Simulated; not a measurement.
# Ti2CO2 MXene under W2CCl2 MXene, AB: dipole of the cell against applied field, fitted and tested on a withheld row

System: Ti2CO2 MXene under W2CCl2 MXene, AB, 2 O, 2 Ti, 2 C, 2 Cl and 2 W in the cell. Cell as run: a = 2.926, b = 2.926, c = 31.550 Å, angles 90.0, 90.0, 120.0°, 10 atoms. From the study “Stack of Ti2CO2 MXene under W2CCl2 MXene, shifted by a third of the diagonal in a perpendicular field”.

Method: plane-wave DFT, RPBE-D3(BJ), built-in PAW; response to a field along the normal, atoms held. There is no gap over 0.03 eV, with or without the field. The main runs have no spin polarisation; a magnetic state could lie lower and would change these results. Spin-orbit coupling is left out, which matters for the bands of elements this heavy. RPBE with D3(BJ) overbinds, and the relaxed cell is some per cent too small.

Computed values, one withheld:

| applied field (V/Å) | dipole of the cell (e·Å) |
| --- | --- |
| -0.05 | ? |
| 0 | 0.0894 |
| 0.05 | 0.1201 |
| 0.1 | 0.1508 |
| 0.2 | 0.2122 |
| 0.3 | 0.2736 |

**Question.** What dipole of the cell should the row at applied field = -0.05 V/Å hold? Fit a suitable law to the other rows.

**Law.** In a weak field the induced dipole is proportional to the field, so the points should lie on a straight line whose intercept is the permanent dipole. In symbols, p = c0 + c1 F, with dipole of the cell in e·Å.

**Fit.** Least squares on 5 rows: the means are 0.13 for F and 0.16922 for the value; the sums about the means are Sxx = 0.058 and Sxy = 0.035612. So c1 = Sxy/Sxx = 0.614 and c0 = 0.16922 − c1 × 0.13 = 0.0894.

| applied field (V/Å) | computed | fit | computed − fit |
| --- | --- | --- | --- |
| 0 | 0.0894 | 0.08940 | 0.00000 |
| 0.05 | 0.1201 | 0.12010 | 0.00000 |
| 0.1 | 0.1508 | 0.15080 | 0.00000 |
| 0.2 | 0.2122 | 0.21220 | 0.00000 |
| 0.3 | 0.2736 | 0.27360 | 0.00000 |

The slope, 0.614 e Å²/V, is the response of the cell; times 14.40 eV Å it is a polarisability volume α of 8.84 Å³. Over the cell's area of 7.413 Å², 4πα/A = 15 Å, which in a slab model is d (1 − 1/ε).

**Prediction.** At applied field = -0.05 V/Å the law predicts 0.05870 e·Å. The computed value is 0.0587 e·Å, within one unit of its last digit of the prediction. The row lies beyond the fitted rows, so this is an extrapolation. The miss is of the size of the rounding of the printed values.

Measured cost of this study's runs, whether or not they are used above (RPBE-D3(BJ), TiWCClO, 10 atoms, k-mesh 18×18×1, cutoff 420 eV), all on 4 threads of Arm Neoverse V2, shared host:

| run | runs | wall time |
| --- | --- | --- |
| SCF, bands and DOS | 2 | 50 to 51 s each |
| SCF and bands | 4 | 32 to 33 s each |

[Hosts, paths, dates, database ids (printed as entryN), source tags and the programs' standing remarks are cut or masked in the printed files.]

[Maps of the electrostatic potential energy from the program leave out the sawtooth potential of an applied field or a dipole correction, so their vacuum need not be flat; planar profiles and work functions include it.]
